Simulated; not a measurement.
System: BPb2BrN2 (built on the sites of a database entry of Sr2BBrN2), space group R-3m.

```yaml
crystal:
  lattice:
    - [1.95150, 1.12670, 9.47314]
    - [-1.95150, 1.12670, 9.47314]
    - [0.00000, -2.25339, 9.47314]
  atoms:
    - { symbol: Pb, position: [0.25100, 0.25100, 0.25100] }
    - { symbol: Pb, position: [0.74900, 0.74900, 0.74900] }
    - { symbol: B, position: [0.50000, 0.50000, 0.50000] }
    - { symbol: Br, position: [0.00000, 0.00000, 0.00000] }
    - { symbol: N, position: [0.45257, 0.45257, 0.45257] }
    - { symbol: N, position: [0.54743, 0.54743, 0.54743] }
```

Level of theory: DFT PBEsol, scalar-relativistic, plane waves, PAW. Settings: cutoff 420 eV, 9×9×9 k-mesh, fixed occupations. Spin-orbit coupling is left out, which can matter for the heavy elements here. The starting cell was built on a prototype and not taken from a measurement, so the phase need not exist.

**Question.** Predict the high-frequency dielectric tensor.

With one main axis (trigonal system), two principal values must be equal and the third, along that axis, is free. The principal values of the high-frequency dielectric tensor are 6.60, 6.60 and 8.63.

High-frequency dielectric tensor:

```
6.60 0.00 0.00
0.00 6.60 0.00
0.00 0.00 8.63
```

Run time: 6 min on 8 threads of Arm Neoverse V2, shared host (DFPT phonons, PBEsol, BPb2BrN2, 6 atoms, k-mesh 9×9×9, cutoff 420 eV).

[Logs are printed without paths, hosts, clocks, repeated set-up lines and the standing remarks that a program may print on its own settings, such as how far it seeks lower states.]

[Hosts, paths, dates, database ids (printed as entryN), source tags and the programs' standing remarks are cut or masked in the printed files.]
